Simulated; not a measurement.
## F on V(110): change of the work function

How does F on the longbridge site change the work function of V(110) as the layer fills?

Method: plane-wave DFT, r2SCAN, built-in PAW, in the first sound run; inputs show where later runs differ.

## Step 1: The starting structure

The cell holds 4 atoms: 4 V. Its edges and angles: a = 2.615 Å, b = 2.615 Å, c = 24.406 Å, α = 90.0°, β = 90.0°, γ = 70.5°. Vacuum lies along c.

## Step 2: The clean slab

The bare slab comes first, as the zero from which every change is counted. The two lowest layers are held at bulk places and the upper ones relax. The dipole correction removes the false field that a one-sided slab makes across the periodic vacuum, so each face gets a flat vacuum level of its own.

File input.yaml:

```yaml
crystal:
  lattice:
    - [2.1354624792, -1.51, 0.0]
    - [2.1354624792, 1.51, 0.0]
    - [0.0, 0.0, 24.4063874376]
  atoms:
    - { symbol: V, position: [0.0, 0.0, 0.368755926] }
    - { symbol: V, position: [0.5, 0.5, 0.4562519753] }
    - { symbol: V, position: [0.0, 0.0, 0.5437480247] }
    - { symbol: V, position: [0.5, 0.5, 0.631244074] }
kpoints:
  mp_grid: { grid: [12, 12, 1] }
hamiltonian:
  xc: r2scan
scf:
  occupations: { method: fermi_dirac, width: 0.1 }
  convergence: { dr2_threshold: 1.0e-08 }
efield:
  axis: 3
  dipole_correction: true
  ramp_position: 0.97
  ramp_width: 0.06
relax:
  f_tol: 0.02
  max_steps: 60
  constraints: [{ sites: [0, 1] }]
output:
  write_potential: true
  write_density: true
  volumetric_format: npy
```

Run with:

```sh
dft run input.yaml --threads 4 --pin off --max-ram 12288MiB --backend cpu --events-out ev --progress --plain --runs-dir out
```

Numbers of over 12 decimals in the logs are rounded to 6 here.

Log:

```text
Engine: dft, aarch64-unknown-linux-gnu
Pseudopotentials: kind: paw
Pseudopotential: V, paw, valence charge 13, recommended cutoff 500 eV (meta_gga), V.paw
Functional definition: r2SCAN
  parameter k0 = 0.174
  parameter k1 = 0.065
  parameter a1 = 4.9479
  exchange = r2scan_x(k0 = k0, k1 = k1, a1 = a1)
  correlation = r2scan_c
Crystal: 4 atoms, lattice volume = 157.399 Å³
Basis set: ecut = 500 eV, 4019 PW (Γ), exchange–correlation on 80×80×720 points (64 copies of the dense FFT grid, shifted against one another)
Bands: 32, of which v1, the nominal top of the filled ones, is band 26 counted from 1 (25 counted from 0)
Symmetry: 4 space group operations
k-points: 43 of 144
Non-local potential: V, projectors of the file, l = 0: 3, l = 1: 2, l = 2: 3, l = 3: 1
PAW form: soft (Blöchl's): semilocal exchange-correlation on the pseudo side does not see the compensation charge
PAW frozen core: V, regenerated for the run's functional (the file was generated under x = pbe(κ = 0.804, μ = 0.219515), c = pbe(β = 0.066725))
PAW one-centre angular grid: V, 590 points (default); XC on 160 Gauss nodes
Initial density: superposition of atomic densities (neutral atoms: chi_scale 0, normalization atom), corrected by the library's trained network
Initial wavefunctions: pseudopotential atomic-orbital guess
Functional: x = r2scan, c = r2scan; τ floored in thin density (d = 2e-4 eV/Å³)
SCF iter   1: F=—  HF=-11666.024256 eV  |F-HF|=—  |Δ(HF+E_count)|=         —  Δρ=1.20e-2  dr2=4.34e-1  dr2_τ=6.60e-2  ethr=1.77e-3  p=0.000 e·Å  D=4.00e-14 V/Å  ΔV_dip=-0.00 eV  dr2_dipole=2.21e-6  V_vac-E_F(+/−)=4.73/4.73 eV  ⟨swp⟩=7.5  Hψ=6089  notcnv=0
efield: sawtooth ramp at fractional position 0.9700 (set: `efield.ramp_position`, or a place that a band, a saddle search or an elastic batch's reference lends), width 0.0600; the density the first Hamiltonian is built on has a dipole p = 0.000 e·Å; the dipole correction subtracts the counter field D = 4.00e-14 V/Å, which shifts the + side's vacuum level by -0.00 eV against the − side's; the planar-averaged density in the ramp window peaks in size at 2.3e-5 e/Å³
preconditioner: auto → LDOS  [metal: Δε(μ)=0.022 eV  Ē_g=2.981 eV  σ=0.100 eV  W_gap=0.05  n_scr=16 (ndim 8)  ℏωp=13.2 eV  f_vac=0.577  D(μ)=6.97/eV (n_scr^D=56)  β→1.0]
SCF iter   2: F=—  HF=-11666.134067 eV  |F-HF|=—  |Δ(HF+E_count)|=   1.10e-1  Δρ=1.29e-2  dr2=2.44e-1  dr2_τ=1.28e-2  ethr=8.35e-4  p=-0.000 e·Å  D=-3.40e-5 V/Å  ΔV_dip=0.00 eV  dr2_dipole=3.11e-6  V_vac-E_F(+/−)=4.84/4.84 eV  ⟨swp⟩=2.8  Hψ=3158  notcnv=0
SCF iter   3: F=—  HF=-11666.082989 eV  |F-HF|=—  |Δ(HF+E_count)|=   5.11e-2  Δρ=1.44e-3  dr2=3.24e-3  dr2_τ=2.63e-4  ethr=4.69e-4  p=-0.000 e·Å  D=-2.04e-5 V/Å  ΔV_dip=0.00 eV  dr2_dipole=7.05e-7  V_vac-E_F(+/−)=4.82/4.82 eV  ⟨swp⟩=3.5  Hψ=3012  notcnv=0
SCF iter   4: F=—  HF=-11666.084964 eV  |F-HF|=—  |Δ(HF+E_count)|=   1.97e-3  Δρ=4.27e-4  dr2=7.97e-4  dr2_τ=6.32e-6  ethr=6.22e-6  p=-0.000 e·Å  D=-7.69e-6 V/Å  ΔV_dip=0.00 eV  dr2_dipole=3.48e-9  V_vac-E_F(+/−)=4.86/4.86 eV  ⟨swp⟩=2.0  Hψ=1879  notcnv=0
SCF iter   5: F=—  HF=-11666.085235 eV  |F-HF|=—  |Δ(HF+E_count)|=   2.71e-4  Δρ=2.25e-4  dr2=1.49e-4  dr2_τ=4.17e-6  ethr=1.53e-6  p=-0.000 e·Å  D=-6.74e-6 V/Å  ΔV_dip=0.00 eV  dr2_dipole=1.42e-8  V_vac-E_F(+/−)=4.89/4.89 eV  ⟨swp⟩=2.3  Hψ=1982  notcnv=0
SCF iter   6: F=—  HF=-11666.085218 eV  |F-HF|=—  |Δ(HF+E_count)|=   1.66e-5  Δρ=7.64e-5  dr2=2.60e-5  dr2_τ=3.99e-7  ethr=2.87e-7  p=-0.000 e·Å  D=-2.75e-6 V/Å  ΔV_dip=0.00 eV  dr2_dipole=3.83e-11  V_vac-E_F(+/−)=4.90/4.90 eV  ⟨swp⟩=3.4  Hψ=2855  notcnv=0
SCF iter   7: F=—  HF=-11666.085231 eV  |F-HF|=—  |Δ(HF+E_count)|=   1.26e-5  Δρ=3.90e-5  dr2=3.41e-6  dr2_τ=7.94e-8  ethr=5.01e-8  p=-0.000 e·Å  D=-7.16e-7 V/Å  ΔV_dip=0.00 eV  dr2_dipole=1.38e-9  V_vac-E_F(+/−)=4.91/4.91 eV  ⟨swp⟩=2.1  Hψ=1905  notcnv=0
SCF iter   8: F=—  HF=-11666.085261 eV  |F-HF|=—  |Δ(HF+E_count)|=   3.06e-5  Δρ=1.22e-5  dr2=1.23e-6  dr2_τ=6.92e-9  ethr=6.56e-9  p=-0.000 e·Å  D=-2.25e-7 V/Å  ΔV_dip=0.00 eV  dr2_dipole=1.09e-10  V_vac-E_F(+/−)=4.91/4.91 eV  ⟨swp⟩=2.3  Hψ=2116  notcnv=0
SCF iter   9: F=—  HF=-11666.085261 eV  |F-HF|=—  |Δ(HF+E_count)|=   1.62e-7  Δρ=4.38e-6  dr2=3.17e-8  dr2_τ=1.12e-9  ethr=2.37e-9  p=-0.000 e·Å  D=-2.69e-8 V/Å  ΔV_dip=0.00 eV  dr2_dipole=2.58e-12  V_vac-E_F(+/−)=4.91/4.91 eV  ⟨swp⟩=1.7  Hψ=1495  notcnv=0
SCF iter  10: F=—  HF=-11666.085261 eV  |F-HF|=—  |Δ(HF+E_count)|=   2.89e-8  Δρ=2.35e-6  dr2=1.74e-8  dr2_τ=2.77e-10  ethr=1.92e-11  p=0.000 e·Å  D=3.64e-9 V/Å  ΔV_dip=-0.00 eV  dr2_dipole=3.50e-14  V_vac-E_F(+/−)=4.91/4.91 eV  ⟨swp⟩=10.2  Hψ=9113  notcnv=0
SCF iter  11: F=-11666.085261 eV  HF=-11666.085261 eV  |F-HF|=2.74e-9  |Δ(HF+E_count)|=   1.90e-9  Δρ=1.07e-6  dr2=1.52e-9  dr2_τ=9.26e-11  ethr=1.92e-11  p=0.000 e·Å  D=6.49e-9 V/Å  ΔV_dip=-0.00 eV  dr2_dipole=2.40e-15  V_vac-E_F(+/−)=4.91/4.91 eV  ⟨swp⟩=8.9  Hψ=7798  notcnv=0
SCF 1 converged in 11 iterations: F = -11666.085261 eV  dr2 = 1.52e-9
  greatest PAW one-centre occupation: 1.000 electrons in one spin orbital (limit 2), on the V atom at site 3 (counted from 0), in its partial waves of l = 1
relax step   1: F+E_penalty+E_count = -11666.08526138 eV  Δ(F+E_penalty+E_count) = +0.000e0 eV  max|allowed force component| = 6.915e-1 eV/Å  Δτ_max = 0.0000 Å  (11 SCF iters, accepted)
Initial density: handed on by an earlier stage of this run
Initial wavefunctions: those handed on with the density
SCF iter   1: F=—  HF=-11665.932928 eV  |F-HF|=—  |Δ(HF+E_count)|=         —  Δρ=2.72e-2  dr2=1.01e1  dr2_τ=3.08e0  ethr=3.10e-3  p=-0.000 e·Å  D=-7.58e-9 V/Å  ΔV_dip=0.00 eV  dr2_dipole=2.10e0  V_vac-E_F(+/−)=4.90/4.90 eV  ⟨swp⟩=5.0  Hψ=4532  notcnv=0
efield: sawtooth ramp at fractional position 0.9700 (set: `efield.ramp_position`, or a place that a band, a saddle search or an elastic batch's reference lends), width 0.0600; the density the first Hamiltonian is built on has a dipole p = -0.000 e·Å; the dipole correction subtracts the counter field D = -7.58e-9 V/Å, which shifts the + side's vacuum level by +0.00 eV against the − side's; the planar-averaged density in the ramp window peaks in size at 3.6e-7 e/Å³
preconditioner: auto → LDOS  [metal: Δε(μ)=0.032 eV  Ē_g=3.047 eV  σ=0.100 eV  W_gap=0.08  n_scr=16 (ndim 8)  ℏωp=13.2 eV  f_vac=0.584  D(μ)=6.16/eV (n_scr^D=40)  β→1.0]
[...]
preconditioner: auto → LDOS  [metal: Δε(μ)=0.004 eV  Ē_g=3.006 eV  σ=0.100 eV  W_gap=0.01  n_scr=16 (ndim 8)  ℏωp=13.2 eV  f_vac=0.584  D(μ)=6.49/eV (n_scr^D=48)  β→1.0]
SCF iter   2: F=—  HF=-11666.176955 eV  |F-HF|=—  |Δ(HF+E_count)|=   7.86e-3  Δρ=8.12e-4  dr2=4.16e-3  dr2_τ=9.31e-5  ethr=5.37e-5  p=0.004 e·Å  D=4.53e-3 V/Å  ΔV_dip=-0.11 eV  dr2_dipole=1.57e-4  V_vac-E_F(+/−)=4.82/4.93 eV  ⟨swp⟩=1.3  Hψ=1790  notcnv=0
SCF iter   3: F=—  HF=-11666.176759 eV  |F-HF|=—  |Δ(HF+E_count)|=   1.96e-4  Δρ=2.08e-4  dr2=1.59e-4  dr2_τ=9.00e-6  ethr=8.01e-6  p=0.005 e·Å  D=5.68e-3 V/Å  ΔV_dip=-0.14 eV  dr2_dipole=1.51e-5  V_vac-E_F(+/−)=4.79/4.93 eV  ⟨swp⟩=2.0  Hψ=1852  notcnv=0
SCF iter   4: F=—  HF=-11666.176758 eV  |F-HF|=—  |Δ(HF+E_count)|=   6.65e-7  Δρ=1.13e-4  dr2=6.32e-5  dr2_τ=1.10e-6  ethr=3.05e-7  p=0.005 e·Å  D=5.65e-3 V/Å  ΔV_dip=-0.14 eV  dr2_dipole=4.08e-6  V_vac-E_F(+/−)=4.79/4.93 eV  ⟨swp⟩=3.0  Hψ=2570  notcnv=0
SCF iter   5: F=—  HF=-11666.176760 eV  |F-HF|=—  |Δ(HF+E_count)|=   1.92e-6  Δρ=2.83e-5  dr2=2.67e-6  dr2_τ=7.05e-8  ethr=1.22e-7  p=0.005 e·Å  D=5.75e-3 V/Å  ΔV_dip=-0.14 eV  dr2_dipole=3.79e-7  V_vac-E_F(+/−)=4.79/4.93 eV  ⟨swp⟩=2.0  Hψ=1731  notcnv=0
SCF iter   6: F=—  HF=-11666.176769 eV  |F-HF|=—  |Δ(HF+E_count)|=   8.57e-6  Δρ=8.77e-6  dr2=6.24e-7  dr2_τ=6.31e-9  ethr=5.13e-9  p=0.005 e·Å  D=5.78e-3 V/Å  ΔV_dip=-0.14 eV  dr2_dipole=1.41e-7  V_vac-E_F(+/−)=4.79/4.93 eV  ⟨swp⟩=2.2  Hψ=2012  notcnv=0
SCF iter   7: F=—  HF=-11666.176769 eV  |F-HF|=—  |Δ(HF+E_count)|=   1.14e-7  Δρ=5.11e-6  dr2=5.39e-8  dr2_τ=1.47e-9  ethr=1.20e-9  p=0.005 e·Å  D=5.82e-3 V/Å  ΔV_dip=-0.14 eV  dr2_dipole=1.06e-9  V_vac-E_F(+/−)=4.79/4.93 eV  ⟨swp⟩=2.0  Hψ=1667  notcnv=0
SCF iter   8: F=—  HF=-11666.176769 eV  |F-HF|=—  |Δ(HF+E_count)|=   1.70e-8  Δρ=1.85e-6  dr2=1.04e-8  dr2_τ=3.51e-10  ethr=1.92e-11  p=0.005 e·Å  D=5.83e-3 V/Å  ΔV_dip=-0.14 eV  dr2_dipole=1.06e-9  V_vac-E_F(+/−)=4.79/4.93 eV  ⟨swp⟩=10.0  Hψ=9315  notcnv=0
SCF iter   9: F=-11666.176769 eV  HF=-11666.176769 eV  |F-HF|=4.69e-10  |Δ(HF+E_count)|=   2.94e-9  Δρ=5.00e-7  dr2=7.53e-10  dr2_τ=2.27e-11  ethr=1.92e-11  p=0.005 e·Å  D=5.83e-3 V/Å  ΔV_dip=-0.14 eV  dr2_dipole=3.93e-11  V_vac-E_F(+/−)=4.79/4.93 eV  ⟨swp⟩=8.6  Hψ=7770  notcnv=0
SCF 4 converged in 9 iterations: F = -11666.176769 eV  dr2 = 7.53e-10
relax step   4: F+E_penalty+E_count = -11666.17676911 eV  Δ(F+E_penalty+E_count) = -3.142e-4 eV  max|allowed force component| = 1.089e-3 eV/Å  Δτ_max = 0.0130 Å  (9 SCF iters, accepted)
NSCF: frozen V_eff on 43 k-points
the band table was solved once a step of the walk had ended and its energy, with any forces and stress, was formed, with the checks that follow a solve (6748 applications of the Hamiltonian). They found nothing against the state; the energy, forces and stress were not computed again (output.eigenvalues in the input reference)
iter 1 solved again at ethr=1.47e-12 eV; its pass at ethr=3.10e-3 eV (dr2=7.66e-10 eV) is discarded
SCF iter   1: F=—  HF=-11666.176769 eV  |F-HF|=—  |Δ(HF+E_count)|=         —  Δρ=5.00e-7  dr2=7.53e-10  dr2_τ=2.27e-11  ethr=1.47e-12  p=0.005 e·Å  D=5.83e-3 V/Å  ΔV_dip=-0.14 eV  dr2_dipole=3.93e-11  V_vac-E_F(+/−)=4.79/4.93 eV  ⟨swp⟩=2.0  Hψ=8236  notcnv=0
efield: sawtooth ramp at fractional position 0.9700 (kept from the solve that this one continues, or follows in the run), width 0.0600; the density the first Hamiltonian is built on has a dipole p = 0.005 e·Å; the dipole correction subtracts the counter field D = 5.83e-3 V/Å, which shifts the + side's vacuum level by -0.14 eV against the − side's; the planar-averaged density in the ramp window peaks in size at 1.9e-6 e/Å³
preconditioner: auto → LDOS  [metal: Δε(μ)=0.004 eV  Ē_g=3.009 eV  σ=0.100 eV  W_gap=0.01  n_scr=16 (ndim 8)  ℏωp=13.2 eV  f_vac=0.584  D(μ)=6.45/eV (n_scr^D=48)  β→1.0]
SCF iter   2: F=-11666.176769 eV  HF=-11666.176769 eV  |F-HF|=2.00e-11  |Δ(HF+E_count)|=  6.78e-10  Δρ=3.13e-7  dr2=2.44e-10  dr2_τ=7.08e-12  ethr=1.45e-12  p=0.005 e·Å  D=5.83e-3 V/Å  ΔV_dip=-0.14 eV  dr2_dipole=2.77e-11  V_vac-E_F(+/−)=4.79/4.93 eV  ⟨swp⟩=8.2  Hψ=7426  notcnv=0
SCF 5 converged in 2 iterations: F = -11666.176769 eV  dr2 = 2.44e-10
NSCF: frozen V_eff on 43 k-points
the band table was solved once a step of the walk had ended and its energy, with any forces and stress, was formed, with the checks that follow a solve (6491 applications of the Hamiltonian). They found nothing against the state; the energy, forces and stress were not computed again (output.eigenvalues in the input reference)
WARN: The output density's exchange-correlation potential varies sharply where the density is thin. Do not read a vacuum level from v_tot or v_xc, or from such a field of the output density. On a cell that repeats whose density bears no net charge and no dipole along the vacuum's axis use v_es (v_loc + v_h of the components); under efield.dipole_correction with no amplitude use v_es + v_field, which holds any externa [...]
SCF converged after 2 iterations
Free energy (F): -11666.176769 eV
Harris-Foulkes:  -11666.176769 eV  (|F-HF|=2.00e-11)
Internal energy: -11665.964807 eV  (E = F + TS)
E sigma→0 (E₀):  -11666.070788 eV
Entropy (-TS):   -0.211962 eV (-52.990 meV/atom)
Fermi energy:    2.638010 eV
Dipole field:    D = 0.005843 V/Å  (p = 0.005082 e·Å, saw-weighted, corrected)
Work function:   Φ+ = 4.7851 eV   Φ− = 4.9277 eV
Levels:          The Fermi level and band energies are counted from a zero that moves with the ramp; work functions are not
--- Per-component energies (eV) ---
  E_band       = -1362.407113
  E_kinetic    = 1341.276447
  E_local      = -73020.522224  (includes V_loc(G=0)·N_el)
  E_nonlocal   = -179.626034
  E_hartree    = 36000.188476
  E_xc         = -503.372991
  E_vxc        = -733.356528  (∫ρ·V_xc dr)
  E_paw        = -4486.020566  (= ΣΔE_a)
  E_vpaw       = -820.127220  (= ΣTr[D̂ρ^β])
  E_aug_tail   = 0.000724  (compensation charges beyond the density's cutoff)
  E_vtau       = 49.547883  (kinetic-family band-sum trace: ∫τ·v_τ [+ j·A + Jᵃ·Aᵃ] dr)
  E_efield     = 0.000015  (sawtooth field / dipole correction)
  E_vefield    = 0.025369  (∫n·V_field dr)
  E_ewald      = 29183.174469
  E_core_change = -1.063124  (= ΣΔE_core)
  E_smearing   = -0.211962  (= −TS)
  E_closure    = 0.000000  (closes the sum)
  Σ components = -11666.176769   (vs F -11666.176769, Δ=0.00e0)
--- Forces (eV/Å), atoms counted from 1 ---
  atom   1  V      0.00000000     0.00000000     0.69987749
  atom   2  V     -0.00000000     0.00000000    -0.69970066
  atom   3  V     -0.00000000     0.00000000    -0.00109331
  atom   4  V      0.00000000     0.00000000     0.00091772
  max |Σ_I F_I| component: 1.24e-6 eV/Å
--- Band table (eV; the first three rows and the last of 43) ---
  k-point 0: bands = [... 22 lower, 2.2311, 2.4149, 2.4563, 2.9430, 3.0040, 3.0300, 3.1755, 3.9855, ... 2 higher]
  k-point 1: bands = [... 22 lower, 2.1722, 2.3832, 2.4516, 2.7658, 2.9747, 3.1443, 3.1525, 3.6998, ... 2 higher]
  k-point 2: bands = [... 22 lower, 2.0351, 2.2427, 2.3757, 2.4506, 2.6934, 2.9987, 3.4751, 3.5211, ... 2 higher]
  k-point 42: bands = [... 22 lower, 1.4915, 1.9034, 2.6333, 4.0035, 4.2935, 4.3096, 4.6705, 5.0811, ... 2 higher]
--- Relaxed structure (4 steps of the walk, 4 accepted, 0 SCFs on fresh bases) ---
  F+E_penalty+E_count = -11666.17676911 eV   max|allowed force component| = 1.089e-3 eV/Å
  atoms:
    - { symbol: V, position: [0.0, 0.0, 0.368756] }
    - { symbol: V, position: [0.500000, 0.500000, 0.4562519753] }
    - { symbol: V, position: [-2.675224303410912e-18, -2.675224303410912e-18, 0.540937] }
    - { symbol: V, position: [0.500000, 0.500000, 0.620387] }
```

It took 56 s on 4 threads of Arm Neoverse V1, shared host; peak memory 0.84 GiB.

This run has no spin polarisation, although V can carry a moment.

Relaxation path:

```csv
step,energy less that of the first step (eV),largest force component (eV/Å)
1,0.0000,0.6915
2,-0.0810,0.2944
3,-0.0912,0.0547
4,-0.0915,0.0011
```

The run keeps the 4 symmetry operations that it works with, so distortions that break them were not tested.

The atoms that moved most (Å):

```csv
atom,dx,dy,dz,length
V4,0.000,0.000,-0.265,0.265
V3,0.000,0.000,-0.069,0.069
```

The relaxed structure:

```cif
data_structure
_symmetry_space_group_name_H-M 'P 1'
_symmetry_Int_Tables_number 1
_cell_length_a 2.6154
_cell_length_b 2.6154
_cell_length_c 24.4064
_cell_angle_alpha 90.000
_cell_angle_beta 90.000
_cell_angle_gamma 70.529
_cell_volume 157.40
loop_
_atom_site_label
_atom_site_type_symbol
_atom_site_fract_x
_atom_site_fract_y
_atom_site_fract_z
_atom_site_occupancy
V1 V 0.00000 0.00000 0.36876 1
V2 V 0.50000 0.50000 0.45625 1
V3 V 0.00000 0.00000 0.54094 1
V4 V 0.50000 0.50000 0.62039 1
```

Numbers from this step:

```
energy at zero smearing        : -11666.0708 eV
work function, upper face      : 4.785 eV
work function, lower face      : 4.928 eV
dipole along the normal        : 0.005082 e·Å
step between the vacuum levels : -0.1426 eV
```

Running mean over 2.135 Å of the planar mean; the ramp of the sawtooth is left out. Electron's electrostatic potential energy less the Fermi level against z:

z (Å), electron's electrostatic potential energy less the Fermi level (eV) and a bar from the least value:
```
        3       4.93 ##############################
        4       4.93 ##############################
        5       4.92 ##############################
        6       4.79 ##############################
        7       3.61 ###########################
        8      -2.96 #############
        9      -7.82 ###
       10      -7.67 ###
       11      -7.68 ###
       12      -8.14 ##
       13      -7.92 ##
       14      -9.07 
       15      -8.38 #
       16      -4.15 ###########
       17       2.99 ##########################
       18       4.60 #############################
       19       4.77 ##############################
       20       4.78 ##############################
       21       4.79 ##############################
```

The relaxation took 4 steps and lowered the energy by 0.092 eV; the largest force on the free atoms ends at 0.0011 eV/Å.

The work function of the upper face is 4.79 eV.

(Continued in part 2 of 5.)

[Logs are printed without paths, hosts, clocks, repeated set-up lines and the standing remarks that a program may print on its own settings, such as how far it seeks lower states.]

[Hosts, paths, dates, database ids (printed as entryN), source tags and the programs' standing remarks are cut or masked in the printed files.]

[Maps of the electrostatic potential energy from the program leave out the sawtooth potential of an applied field or a dipole correction, so their vacuum need not be flat; planar profiles and work functions include it.]
